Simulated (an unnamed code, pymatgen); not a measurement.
**Indexing a powder pattern**

A single-phase powder gives the lines below with neutrons of λ = 1.1545 Å. Its formula is Ag2H2Pd.

The pattern is calculated, not measured: kinematic powder neutron diffraction, constant wavelength, bound coherent scattering lengths of natural elements, Lorentz factor 1/(sin² θ cos θ), nuclear scattering alone (pymatgen; isotropic B of 1.06 Å² (Ag), 0.95 Å² (Pd) and 2.19 Å² (H)). Listed are lines of intensity 0.5 or more between 0° and 70°.

| 2θ (°) | I |
| --- | --- |
| 12.002 | 3.1 |
| 21.980 | 5.6 |
| 24.138 | 0.7 |
| 27.921 | 100.0 |
| 30.054 | 8.1 |
| 32.468 | 1.5 |
| 36.557 | 2.9 |
| 38.912 | 0.9 |
| 43.021 | 4.1 |
| 44.826 | 0.7 |
| 48.024 | 6.9 |
| 48.318 | 3.7 |
| 48.820 | 1.6 |
| 52.070 | 49.8 |
| 57.699 | 4.9 |
| 60.651 | 14.5 |
| 62.470 | 2.1 |
| 66.665 | 3.0 |
| 69.769 | 12.3 |

**Task.** Index the lines, give the cell and say what the absences tell of the space group.

The lines index on tetragonal axes, where 1/d² = (h² + k²)/a² + l²/c². Least squares over the listed lines gives 1/a² = 0.100870 and 1/c² = 0.008200 Å⁻².

```
2θ (°)  1/d² obs  hkl  1/d² calc
12.002   0.03280  002    0.03280
21.980   0.10907  101    0.10907
24.138   0.13120  004    0.13120
27.921   0.17467  103    0.17467
30.054   0.20174  110    0.20174
32.468   0.23454  112    0.23454
36.557   0.29521  006    0.29520
38.912   0.33295  114    0.33294
43.021   0.40348  200    0.40348
44.826   0.43628  202    0.43628
48.024   0.49694  116    0.49694
48.318   0.50268  107    0.50268
48.820   0.51254  211    0.51255
52.070   0.57815  213    0.57815
57.699   0.69869  206    0.69868
60.651   0.76507  109    0.76508
62.470   0.80696  220    0.80696
66.665   0.90616  217    0.90616
69.769   0.98163  303    0.98163
```

Cell: a = 3.1486 Å, c = 11.0431 Å; volume 109.5 Å³.

All indices obey h+k+l=2n, so the lattice is body-centred (I). The space group sets no further condition on zones or rows. Absences alone leave I4, I-4, I4/m, I422, I4mm, I-4m2, I-42m and I4/mmm; intensities must choose among them.

In the model, 2 formula units of Ag2H2Pd fill the cell, 10.9 Å³ a site, density 9.83 g/cm³.

The structure behind the pattern is Ag₂H₂Pd in I4/mmm (no. 139):

```csv
site,atom,x,y,z
4e,Ag,0,0,0.3406
2a,Pd,0,0,0
4e,H,0,0,0.1548
```

A made-up structure: cell and coordinates come from a PBEsol relaxation of a made-up starting structure.

Run times and hardware (Ag2H2Pd), all on 4 threads of Intel Xeon Platinum 8488C (Sapphire Rapids), shared host:

| program | run | level | atoms | k-mesh | cutoff | wall time |
| --- | --- | --- | --- | --- | --- | --- |
| pymatgen | neutron powder pattern | – | – | – | – | 1.4 s |
| unnamed code | cell relaxation | PBEsol | 5 | 12×12×12 | 420 eV | 28 s |

[Logs are printed without paths, hosts, clocks, repeated set-up lines and the standing remarks that a program may print on its own settings, such as how far it seeks lower states.]

[A formula made up here can match a known compound.]
